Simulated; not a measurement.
**Phonons of HfInGe in the AlB2 type**

The plan: relax HfInGe in the AlB2 type, check its phonons, and, if the lattice is stable, compute its Eliashberg function and ρ(T).

Method: DFT PBE, scalar-relativistic, plane waves, PAW; PAW set soft_1.

The structure was built from a prototype and need not be the compound's stable phase.

**1. The starting structure**

It takes space group P-6m2 (No. 187, hexagonal). Conventional cell: a = 4.277 Å, b = 4.277 Å, c = 4.491 Å, α = 90.00°, β = 90.00°, γ = 120.00°. Nearest to Hf lie 6 In at 3.34 Å and 6 Ge at 3.34 Å. Nearest to Ge lie 3 In at 2.47 Å and 6 Hf at 3.34 Å. Nearest to In lie 3 Ge at 2.47 Å and 6 Hf at 3.34 Å. Farther neighbours are not listed.

**2. Relaxing cell and atoms**

The structure is brought to rest under this functional.

Input file input.yaml:

```yaml
crystal:
  lattice:
    - [4.27706, 0.0, 0.0]
    - [-2.13853, 3.70404, 0.0]
    - [0.0, 0.0, 4.49091]
  atoms:
    - { symbol: Hf, position: [0.0, 0.0, 0.0] }
    - { symbol: Ge, position: [0.33333333, 0.66666667, 0.5] }
    - { symbol: In, position: [0.66666667, 0.33333333, 0.5] }
kpoints:
  mp_grid: { grid: [9, 9, 8] }
hamiltonian:
  xc: pbe
  pseudopotentials: { kind: paw, paw: { folder: soft_1 } }
scf:
  occupations: { method: gaussian, width: 0.1 }
output:
  forces: true
  stress: true
  eigenvalues: true
relax:
  adjacent_minimum: "off"
  f_tol: 0.005
  max_steps: 80
  cell: { stress_tol: 0.05 }
```

Started as:

```console
$ dft run input.yaml --threads 4 --pin off --max-ram 12288MiB --backend cpu --events-out ev --progress --plain --runs-dir out
```

Numbers of over 12 decimals in the logs are rounded to 6 here.

The program printed:

```text
Engine: dft, aarch64-unknown-linux-gnu
Pseudopotentials: kind: paw
Pseudopotential: Hf, paw, valence charge 26, recommended cutoff 420 eV (normal), soft_1/Hf.paw
Pseudopotential: Ge, paw, valence charge 14, recommended cutoff 420 eV (normal), soft_1/Ge.paw
Pseudopotential: In, paw, valence charge 13, recommended cutoff 420 eV (normal), soft_1/In.paw
Functional definition: PBE
  parameter kappa = 0.804
  parameter beta = 0.066725
  exchange = pbe_x(kappa = kappa, mu = beta*pi^2/3)
  correlation = pbe_c(beta = beta)
Crystal: 3 atoms, lattice volume = 71.147 Å³
Basis set: ecut = 420 eV, 1413 PW (Γ), exchange–correlation on 60×60×64 points (8 copies of the dense FFT grid, shifted against one another)
Bands: 32, of which v1, the nominal top of the filled ones, is band 27 counted from 1 (26 counted from 0)
Symmetry: 12 space group operations
Space group: P-6m2 (ITA 187), of the structure as read, at distance tolerance 4.1e-5 Å
k-points: 60 of 648 (time reversal used)
Non-local potential: Hf, projectors of the file, l = 0: 3, l = 1: 2, l = 2: 2, l = 3: 3
Non-local potential: Ge, projectors of the file, l = 0: 2, l = 1: 2, l = 2: 3, l = 3: 1
Non-local potential: In, projectors of the file, l = 0: 2, l = 1: 2, l = 2: 2, l = 3: 1
PAW form: soft (Blöchl's): semilocal exchange-correlation on the pseudo side does not see the compensation charge
PAW one-centre angular grid: Hf, 590 points (default); XC on 64 Gauss nodes
PAW one-centre angular grid: Ge, 590 points (default); XC on 64 Gauss nodes
PAW one-centre angular grid: In, 590 points (default); XC on 64 Gauss nodes
Initial density: superposition of atomic densities (chi_scale 0.1, normalization cell, long waves kept (reshape's long-wave potential 0.00 eV rms))
Initial wavefunctions: pseudopotential atomic-orbital guess
Functional: x = pbe(κ = 0.804, μ = 0.219515), c = pbe(β = 0.066725)
SCF iter   1: F=—  HF=-25613.909628 eV  |F-HF|=—  |Δ(HF+E_count)|=         —  Δρ=4.47e-2  dr2=2.58e0  ethr=3.10e-3  ⟨swp⟩=5.7  Hψ=6769  notcnv=0
preconditioner: auto → Kerker (q_TF=auto, 2.598 Å⁻¹)  [metal: Δε(μ)=0.017 eV  Ē_g=15.236 eV  σ=0.100 eV  W_gap=0.10  n_scr=20 (ndim 8)  ℏωp=29.5 eV  f_vac=0.000  D(μ)=3.66/eV (n_scr^D=28)]
SCF iter   2: F=—  HF=-25613.346983 eV  |F-HF|=—  |Δ(HF+E_count)|=   5.63e-1  Δρ=2.07e-2  dr2=3.79e-1  ethr=3.10e-3  ⟨swp⟩=2.2  Hψ=3968  notcnv=0  defer=29
SCF iter   3: F=—  HF=-25613.264505 eV  |F-HF|=—  |Δ(HF+E_count)|=   8.25e-2  Δρ=1.06e-2  dr2=8.34e-2  ethr=7.16e-4  ⟨swp⟩=2.7  Hψ=3460  notcnv=0  defer=29
SCF iter   4: F=—  HF=-25613.249409 eV  |F-HF|=—  |Δ(HF+E_count)|=   1.51e-2  Δρ=5.26e-3  dr2=2.24e-2  ethr=1.57e-4  ⟨swp⟩=2.0  Hψ=3782  notcnv=0  defer=29
SCF iter   5: F=—  HF=-25613.249045 eV  |F-HF|=—  |Δ(HF+E_count)|=   3.64e-4  Δρ=1.74e-3  dr2=2.00e-3  ethr=4.23e-5  ⟨swp⟩=2.0  Hψ=3363  notcnv=0  defer=29
SCF iter   6: F=—  HF=-25613.247342 eV  |F-HF|=—  |Δ(HF+E_count)|=   1.70e-3  Δρ=5.97e-4  dr2=3.90e-4  ethr=3.78e-6  ⟨swp⟩=2.0  Hψ=3224  notcnv=0  defer=29
SCF iter   7: F=—  HF=-25613.247391 eV  |F-HF|=—  |Δ(HF+E_count)|=   4.84e-5  Δρ=3.17e-4  dr2=1.20e-4  ethr=7.36e-7  ⟨swp⟩=2.0  Hψ=3495  notcnv=0  defer=29
SCF iter   8: F=—  HF=-25613.247394 eV  |F-HF|=—  |Δ(HF+E_count)|=   2.95e-6  Δρ=8.63e-5  dr2=9.47e-6  ethr=2.27e-7  ⟨swp⟩=2.0  Hψ=3494  notcnv=0  defer=29
SCF iter   9: F=—  HF=-25613.247402 eV  |F-HF|=—  |Δ(HF+E_count)|=   8.89e-6  Δρ=2.78e-5  dr2=8.40e-7  ethr=1.79e-8  ⟨swp⟩=2.0  Hψ=2252  notcnv=0  defer=29
SCF iter  10: F=-25613.247402 eV  HF=-25613.247402 eV  |F-HF|=4.42e-8  |Δ(HF+E_count)|=   2.32e-7  Δρ=7.61e-6  dr2=4.74e-8  ethr=1.89e-10  ⟨swp⟩=5.6  Hψ=8991  notcnv=0
SCF 1 converged in 10 iterations: F = -25613.247402 eV  dr2 = 4.74e-8
  greatest PAW one-centre occupation: 0.998 electrons in one spin orbital (limit 2), on the Hf atom at site 0 (counted from 0), in its partial waves of l = 3
relax step   1: F+E_penalty+E_count = -25613.24740216 eV  Δ(F+E_penalty+E_count) = +0.000e0 eV  max|allowed force component| = 4.009e-17 eV/Å  Δτ_max = 0.0000 Å  P = -0.582 GPa  Ω = 71.147 Å³  (10 SCF iters, dr2 threshold 1.00e-7 eV, accepted)
Crystal: 3 atoms, lattice volume = 69.905 Å³
Basis set: ecut = 420 eV, 1353 PW (Γ), exchange–correlation on 60×60×64 points (8 copies of the dense FFT grid, shifted against one another)
Initial density: handed on by an earlier stage of this run
Initial wavefunctions: those handed on with the density
iter 1 solved again at ethr=3.20e-5 eV; its pass at ethr=3.10e-3 eV (dr2=1.69e-2 eV) is discarded
SCF iter   1: F=—  HF=-25613.621372 eV  |F-HF|=—  |Δ(HF+E_count)|=         —  Δρ=3.72e-3  dr2=1.80e-2  ethr=3.20e-5  ⟨swp⟩=2.0  Hψ=11532  notcnv=0
preconditioner: auto → Kerker (q_TF=auto, 2.605 Å⁻¹)  [metal: Δε(μ)=0.006 eV  Ē_g=15.957 eV  σ=0.100 eV  W_gap=0.04  n_scr=20 (ndim 8)  ℏωp=29.8 eV  f_vac=0.000  D(μ)=3.19/eV (n_scr^D=20)]
SCF iter   2: F=—  HF=-25613.618420 eV  |F-HF|=—  |Δ(HF+E_count)|=   2.95e-3  Δρ=2.36e-3  dr2=8.24e-3  ethr=3.20e-5  ⟨swp⟩=1.2  Hψ=1931  notcnv=0
SCF iter   3: F=—  HF=-25613.616455 eV  |F-HF|=—  |Δ(HF+E_count)|=   1.96e-3  Δρ=5.36e-4  dr2=3.43e-4  ethr=1.55e-5  ⟨swp⟩=2.0  Hψ=2817  notcnv=0
SCF iter   4: F=—  HF=-25613.616371 eV  |F-HF|=—  |Δ(HF+E_count)|=   8.35e-5  Δρ=3.99e-4  dr2=1.92e-4  ethr=6.47e-7  ⟨swp⟩=3.0  Hψ=4051  notcnv=0
SCF iter   5: F=—  HF=-25613.616281 eV  |F-HF|=—  |Δ(HF+E_count)|=   9.00e-5  Δρ=1.65e-4  dr2=3.01e-5  ethr=3.63e-7  ⟨swp⟩=2.2  Hψ=3692  notcnv=0
SCF iter   6: F=—  HF=-25613.616275 eV  |F-HF|=—  |Δ(HF+E_count)|=   5.68e-6  Δρ=7.82e-5  dr2=3.04e-6  ethr=5.69e-8  ⟨swp⟩=2.0  Hψ=3301  notcnv=0
SCF iter   7: F=-25613.616275 eV  HF=-25613.616276 eV  |F-HF|=9.69e-8  |Δ(HF+E_count)|=   4.93e-8  Δρ=1.50e-5  dr2=1.97e-7  ethr=5.66e-10  ⟨swp⟩=6.9  Hψ=13000  notcnv=0
SCF 2 converged in 7 iterations: F = -25613.616275 eV  dr2 = 1.97e-7
relax step   2: F+E_penalty+E_count = -25613.61627545 eV  Δ(F+E_penalty+E_count) = -3.689e-1 eV  max|allowed force component| = 2.313e-17 eV/Å  Δτ_max = 0.0000 Å  P = -1.504 GPa  Ω = 69.905 Å³  energy of the carried Pulay correction = +2.127e-4 eV  (7 SCF iters, dr2 threshold 3.00e-7 eV, accepted)
Crystal: 3 atoms, lattice volume = 67.803 Å³
Basis set: ecut = 420 eV, 1315 PW (Γ), exchange–correlation on 60×60×64 points (8 copies of the dense FFT grid, shifted against one another)
iter 1 solved again at ethr=3.02e-5 eV; its pass at ethr=3.10e-3 eV (dr2=1.60e-2 eV) is discarded
SCF iter   1: F=—  HF=-25613.935028 eV  |F-HF|=—  |Δ(HF+E_count)|=         —  Δρ=3.50e-3  dr2=1.67e-2  ethr=3.02e-5  ⟨swp⟩=2.1  Hψ=12614  notcnv=0
[...]
[... from here on, the SCF cycles and remarks between the steps are left out ...]
relax step   4: F+E_penalty+E_count = -25614.19148991 eV  Δ(F+E_penalty+E_count) = -2.613e-1 eV  max|allowed force component| = 3.084e-17 eV/Å  Δτ_max = 0.0000 Å  P = -0.440 GPa  Ω = 66.064 Å³  energy of the carried Pulay correction = +9.301e-4 eV  (8 SCF iters, dr2 threshold 3.00e-7 eV, accepted)
relax step   5: F+E_penalty+E_count = -25614.34576240 eV  Δ(F+E_penalty+E_count) = -1.543e-1 eV  max|allowed force component| = 1.172e-16 eV/Å  Δτ_max = 0.0000 Å  P = +0.397 GPa  Ω = 64.279 Å³  energy of the carried Pulay correction = +1.276e-3 eV  (8 SCF iters, dr2 threshold 3.00e-7 eV, accepted)
relax step   6: F+E_penalty+E_count = -25614.44584382 eV  Δ(F+E_penalty+E_count) = -1.001e-1 eV  max|allowed force component| = 1.665e-16 eV/Å  Δτ_max = 0.0000 Å  P = +1.076 GPa  Ω = 63.438 Å³  energy of the carried Pulay correction = +1.435e-3 eV  (8 SCF iters, dr2 threshold 3.00e-7 eV, accepted)
relax step   7: F+E_penalty+E_count = -25614.66997200 eV  Δ(F+E_penalty+E_count) = -2.241e-1 eV  max|allowed force component| = 2.405e-16 eV/Å  Δτ_max = 0.0000 Å  P = +0.923 GPa  Ω = 62.371 Å³  energy of the carried Pulay correction = +1.637e-3 eV  (9 SCF iters, dr2 threshold 3.00e-7 eV, accepted)
relax step   8: F+E_penalty+E_count = -25614.86345794 eV  Δ(F+E_penalty+E_count) = -1.935e-1 eV  max|allowed force component| = 2.899e-16 eV/Å  Δτ_max = 0.0000 Å  P = +1.887 GPa  Ω = 60.731 Å³  energy of the carried Pulay correction = +1.971e-3 eV  (9 SCF iters, dr2 threshold 3.00e-7 eV, accepted)
relax step   9: F+E_penalty+E_count = -25614.86900610 eV  Δ(F+E_penalty+E_count) = -5.548e-3 eV  max|allowed force component| = 6.168e-17 eV/Å  Δτ_max = 0.0000 Å  P = +0.661 GPa  Ω = 61.429 Å³  energy of the carried Pulay correction = +1.799e-3 eV  (7 SCF iters, dr2 threshold 3.00e-7 eV, accepted)
relax step  10: F+E_penalty+E_count = -25614.87908117 eV  Δ(F+E_penalty+E_count) = -1.008e-2 eV  max|allowed force component| = 1.727e-16 eV/Å  Δτ_max = 0.0000 Å  P = -1.858 GPa  Ω = 63.349 Å³  energy of the carried Pulay correction = +1.392e-3 eV  (8 SCF iters, dr2 threshold 3.00e-7 eV, accepted)
relax step  11: F+E_penalty+E_count = -25614.88861431 eV  Δ(F+E_penalty+E_count) = -9.533e-3 eV  max|allowed force component| = 4.318e-17 eV/Å  Δτ_max = 0.0000 Å  P = +0.042 GPa  Ω = 61.852 Å³  energy of the carried Pulay correction = +1.715e-3 eV  (7 SCF iters, dr2 threshold 3.00e-7 eV, accepted)
relax step  12: F+E_penalty+E_count = -25614.88867006 eV  Δ(F+E_penalty+E_count) = -5.576e-5 eV  max|allowed force component| = 2.899e-16 eV/Å  Δτ_max = 0.0000 Å  P = +0.000 GPa  Ω = 61.876 Å³  energy of the carried Pulay correction = +1.709e-3 eV  (4 SCF iters, dr2 threshold 4.04e-8 eV, accepted)
relax step  13: F+E_penalty+E_count = -25614.89798656 eV  Δ(F+E_penalty+E_count) = -9.317e-3 eV  max|allowed force component| = 2.776e-16 eV/Å  Δτ_max = 0.0000 Å  P = +0.269 GPa  Ω = 61.876 Å³  stress off target by 4.20e-1 GPa  SCF on the basis re-selected at this cell (its energy is not comparable with the rows above)  (9 SCF iters)
relax step  14: F+E_penalty+E_count = -25614.89830346 eV  Δ(F+E_penalty+E_count) = -3.169e-4 eV  max|allowed force component| = 1.357e-16 eV/Å  Δτ_max = 0.0000 Å  P = +0.026 GPa  Ω = 62.060 Å³  energy of the carried Pulay correction = -4.035e-5 eV  (5 SCF iters, dr2 threshold 3.00e-7 eV, accepted)
iter 1 solved again at ethr=8.50e-9 eV; its pass at ethr=3.10e-3 eV (dr2=4.50e-6 eV) is discarded
SCF iter   1: F=—  HF=-25614.898306 eV  |F-HF|=—  |Δ(HF+E_count)|=         —  Δρ=6.51e-5  dr2=1.04e-7  ethr=8.50e-9  ⟨swp⟩=4.2  Hψ=13612  notcnv=0
preconditioner: auto → Kerker (q_TF=auto, 2.657 Å⁻¹)  [metal: Δε(μ)=0.009 eV  Ē_g=18.230 eV  σ=0.100 eV  W_gap=0.05  n_scr=26 (ndim 8)  ℏωp=33.7 eV  f_vac=0.000  D(μ)=3.92/eV (n_scr^D=44)]
SCF iter   2: F=—  HF=-25614.898342 eV  |F-HF|=—  |Δ(HF+E_count)|=   3.56e-5  Δρ=3.33e-5  dr2=3.83e-8  ethr=1.95e-10  ⟨swp⟩=2.0  Hψ=3351  notcnv=0
SCF iter   3: F=—  HF=-25614.898344 eV  |F-HF|=—  |Δ(HF+E_count)|=   1.84e-6  Δρ=1.59e-5  dr2=1.08e-8  ethr=7.23e-11  ⟨swp⟩=2.0  Hψ=3047  notcnv=0
SCF iter   4: F=—  HF=-25614.898344 eV  |F-HF|=—  |Δ(HF+E_count)|=   5.38e-7  Δρ=1.20e-6  dr2=1.23e-9  ethr=2.04e-11  ⟨swp⟩=2.2  Hψ=2795  notcnv=0
SCF iter   5: F=—  HF=-25614.898344 eV  |F-HF|=—  |Δ(HF+E_count)|=   1.26e-9  Δρ=1.04e-6  dr2=4.34e-10  ethr=2.33e-12  ⟨swp⟩=2.0  Hψ=3522  notcnv=0
SCF iter   6: F=-25614.898344 eV  HF=-25614.898344 eV  |F-HF|=3.64e-12  |Δ(HF+E_count)|=   1.24e-9  Δρ=1.86e-7  dr2=2.38e-11  ethr=1.00e-12  ⟨swp⟩=4.6  Hψ=10761  notcnv=0
SCF 15 converged in 6 iterations: F = -25614.898344 eV  dr2 = 2.38e-11
relax step  15: F+E_penalty+E_count = -25614.89834440 eV  Δ(F+E_penalty+E_count) = -4.093e-5 eV  max|allowed force component| = 1.542e-16 eV/Å  Δτ_max = 0.0000 Å  P = +0.026 GPa  Ω = 62.060 Å³  stress off target by 4.18e-2 GPa  SCF on the basis re-selected at this cell (its energy is not comparable with the rows above)  (6 SCF iters)
basis re-selected at this cell: Δ(F+E_penalty+E_count) = -4.093e-5 eV, ΔP = +0.000 GPa vs the last step (what re-selecting the basis moved, of the pressure what is left beyond the Pulay correction that the steps carried, after the strain that the cell walked since its last selection, with what the two solves' SCF thresholds leave and, on support functions, any second-order correction that the steps lacked; it is no m [...]
SCF converged after 6 iterations
Free energy (F): -25614.898344 eV
Harris-Foulkes:  -25614.898344 eV  (|F-HF|=3.64e-12)
Internal energy: -25614.878731 eV  (E = F + TS)
E sigma→0 (E₀):  -25614.888538 eV
Entropy (-TS):   -0.019614 eV (-6.538 meV/atom)
Fermi energy:    14.694150 eV
--- Per-component energies (eV) ---
  E_band       = -144.947691
  E_kinetic    = 719.894367
  E_local      = -9707.096487  (includes V_loc(G=0)·N_el)
  E_nonlocal   = 600.235477
  E_hartree    = 4636.141272
  E_xc         = -481.641939
  E_vxc        = -410.101198  (∫ρ·V_xc dr)
  E_paw        = -13915.870140  (= ΣΔE_a)
  E_vpaw       = -620.162695  (= ΣTr[D̂ρ^β])
  E_aug_tail   = 0.000245  (compensation charges beyond the density's cutoff)
  E_ewald      = -7466.541526
  E_smearing   = -0.019614  (= −TS)
  E_closure    = 0.000000  (closes the sum)
  Σ components = -25614.898344   (vs F -25614.898344, Δ=0.00e0)
--- Forces (eV/Å), atoms counted from 1 ---
  atom   1  Hf    -0.00000000    -0.00000000     0.00000000
  atom   2  Ge     0.00000000    -0.00000000     0.00000000
  atom   3  In    -0.00000000     0.00000000    -0.00000000
  max |Σ_I F_I| component: 9.25e-17 eV/Å
--- Stress (GPa, compression-positive) ---
        0.041811      -0.000000      -0.000000
        0.000000       0.041811       0.000000
       -0.000000       0.000000      -0.005227
  P = ⅓ Tr σ = 0.0261 GPa (0.261 kbar)
--- Band table (eV; the first three rows and the last of 60) ---
  k-point 0: bands = [... 23 lower, 10.9347, 10.9347, 12.7952, 14.9785, 14.9785, 18.5105, 18.5105, 18.9138, ... 1 higher]
  k-point 1: bands = [... 23 lower, 11.2167, 11.2167, 13.3465, 14.6867, 14.6867, 17.1212, 18.6131, 18.6131, ... 1 higher]
  k-point 2: bands = [... 23 lower, 12.0288, 12.0288, 13.3701, 14.0022, 14.0022, 15.9738, 18.4012, 18.4012, ... 1 higher]
  k-point 59: bands = [... 23 lower, 11.0594, 12.0482, 12.4738, 14.6462, 14.9117, 16.4716, 17.0317, 17.1079, ... 1 higher]
--- Relaxed structure (13 steps of the walk, 13 accepted, 2 SCFs on fresh bases) ---
  F+E_penalty+E_count = -25614.89834440 eV   max|allowed force component| = 1.542e-16 eV/Å   (the final SCF, on the basis selected at the relaxed cell)
  cell:  # Å, volume = 62.0596 Å³
    - [4.918895, 0, 0.0]
    - [-2.459447, 4.259888, 0.0]
    - [0.0, 0.0, 2.961716]
  atoms:
    - { symbol: Hf, position: [0, 0, 0.0] }
    - { symbol: Ge, position: [0.333333, 0.666667, 0.500000] }
    - { symbol: In, position: [0.666667, 0.333333, 0.500000] }
```

Run time: 87 s. Hardware: 4 threads of Arm Neoverse V1, shared host; peak memory 0.55 GiB.

Step by step:

```csv
step,energy less that of the first step (eV),largest force component (eV/Å),pressure (GPa),volume (Å³)
1,0.0000,0.0000,-0.58,71.15
2,-0.3689,0.0000,-1.50,69.90
3,-0.6828,0.0000,-0.97,67.80
4,-0.9441,0.0000,-0.44,66.06
5,-1.0984,0.0000,0.40,64.28
6,-1.1984,0.0000,1.08,63.44
7,-1.4226,0.0000,0.92,62.37
8,-1.6161,0.0000,1.89,60.73
9,-1.6216,0.0000,0.66,61.43
10,-1.6317,0.0000,-1.86,63.35
11,-1.6412,0.0000,0.04,61.85
12,-1.6413,0.0000,0.00,61.88
13*,-1.6506,0.0000,0.27,61.88
14,-1.6509,0.0000,0.03,62.06
15*,-1.6509,0.0000,0.03,62.06
```

Relaxation steps marked * repeat the geometry before them on a plane-wave basis chosen anew for their cell, so energy and pressure can jump there.

Forces are held to the 12 operations that the run works with; a distortion that breaks them can't arise in this run.

```csv
cell as run,before,after,change
a (Å),4.277,4.919,+15.0 %
b (Å),4.277,4.919,+15.0 %
c (Å),4.491,2.962,-34.1 %
volume (Å³/atom),23.72,20.69,-12.8 %
```

The relaxed structure:

```xyz
3
Lattice="4.9189 0.0000 0.0000 -2.4594 4.2599 0.0000 0.0000 0.0000 2.9617" Properties=species:S:1:pos:R:3 pbc="T T T"
Hf    0.0000    0.0000    0.0000
Ge    0.0000    2.8399    1.4809
In    2.4594    1.4200    1.4809
```

Numbers from this step:

```
pressure          : 0.02613 GPa
volume per atom   : 20.69 Å³/atom
metallic on mesh  : yes
gap on the k-mesh : 0 eV
```

The largest force is now zero by symmetry and the largest stress component 0.042 GPa.

**3. Relaxation**

The relaxation is repeated from the new cell as a check.

input.yaml, the sections that differ from step 2:

```yaml
crystal:
  lattice:
    - [4.9188949218, 0.0, 0.0]
    - [-2.4594474609, 4.2598879608, 0.0]
    - [0.0, 0.0, 2.9617159793]
  atoms:
    - { symbol: Hf, position: [0.0, 0.0, 0.0] }
    - { symbol: Ge, position: [0.3333333333, 0.6666666667, 0.5] }
    - { symbol: In, position: [0.6666666667, 0.3333333333, 0.5] }
kpoints:
  mp_grid: { grid: [9, 9, 10] }
# hamiltonian, scf, output, relax: as in step 2
```

The program printed:

```text
[the first part of the log is left out]
  E_vxc        = -410.113827  (∫ρ·V_xc dr)
  E_paw        = -13915.965950  (= ΣΔE_a)
  E_vpaw       = -620.383873  (= ΣTr[D̂ρ^β])
  E_aug_tail   = 0.000243  (compensation charges beyond the density's cutoff)
  E_ewald      = -7452.147526
  E_smearing   = -0.018646  (= −TS)
  E_closure    = 0.000000  (closes the sum)
  Σ components = -25614.887240   (vs F -25614.887240, Δ=0.00e0)
[...]
--- Stress (GPa, compression-positive) ---
        0.004193      -0.000000       0.000000
       -0.000000       0.004193       0.000000
        0.000000       0.000000       0.022118
  P = ⅓ Tr σ = 0.0102 GPa (0.102 kbar)
--- Band table (eV; the first three rows and the last of 72) ---
[...]
--- Relaxed structure (4 steps of the walk, 4 accepted, 1 SCFs on fresh bases) ---
[...]
cell:  # Å, volume = 62.1798 Å³
    - [4.967261, 0.0, 6.961158032894108e-19]
    - [-2.483631, 4.301775, -3.480579016447058e-19]
    - [4.1913830867058223e-19, 0, 2.909942]
  atoms:
    - { symbol: Hf, position: [0, 0, 0] }
    - { symbol: Ge, position: [0.333333, 0.666667, 0.5] }
    - { symbol: In, position: [0.666667, 0.333333, 0.5] }
```

Elapsed: 26 s, on 4 threads; peak memory 0.53 GiB; 1.7 min of CPU time.

The steps of the relaxation:

```csv
step,energy less that of the first step (eV),largest force component (eV/Å),pressure (GPa),volume (Å³)
1,0.0000,0.0000,0.09,62.06
2,-0.0086,0.0000,0.11,62.09
3,-0.0087,0.0000,-0.11,62.27
4,-0.0087,0.0000,0.01,62.18
5,-0.0087,0.0000,0.01,62.18
```

The log counts 1 steps on a newly chosen plane-wave basis, not all of them marked here; energy and pressure can jump at such steps.

```csv
"conventional cell, symmetrised",before,after,change
a (Å),4.919,4.967,+1.0 %
b (Å),4.919,4.967,+1.0 %
c (Å),2.962,2.910,-1.7 %
volume (Å³/atom),20.69,20.73,+0.2 %
```

Final coordinates:

```cif
data_structure
_symmetry_space_group_name_H-M 'P 1'
_symmetry_Int_Tables_number 1
_cell_length_a 4.9673
_cell_length_b 4.9673
_cell_length_c 2.9099
_cell_angle_alpha 90.000
_cell_angle_beta 90.000
_cell_angle_gamma 120.000
_cell_volume 62.18
loop_
_atom_site_label
_atom_site_type_symbol
_atom_site_fract_x
_atom_site_fract_y
_atom_site_fract_z
_atom_site_occupancy
Hf1 Hf 0.00000 0.00000 0.00000 1
Ge2 Ge 0.33333 0.66667 0.50000 1
In3 In 0.66667 0.33333 0.50000 1
```

This step gave:

```
pressure        : 0.01017 GPa
volume per atom : 20.73 Å³/atom
```

The largest force is now zero by symmetry and the largest stress component 0.022 GPa.

(Continued in part 2 of 2.)

[Logs are printed without paths, hosts, clocks, repeated set-up lines and the standing remarks that a program may print on its own settings, such as how far it seeks lower states.]

[Hosts, paths, dates, database ids (printed as entryN), source tags and the programs' standing remarks are cut or masked in the printed files.]
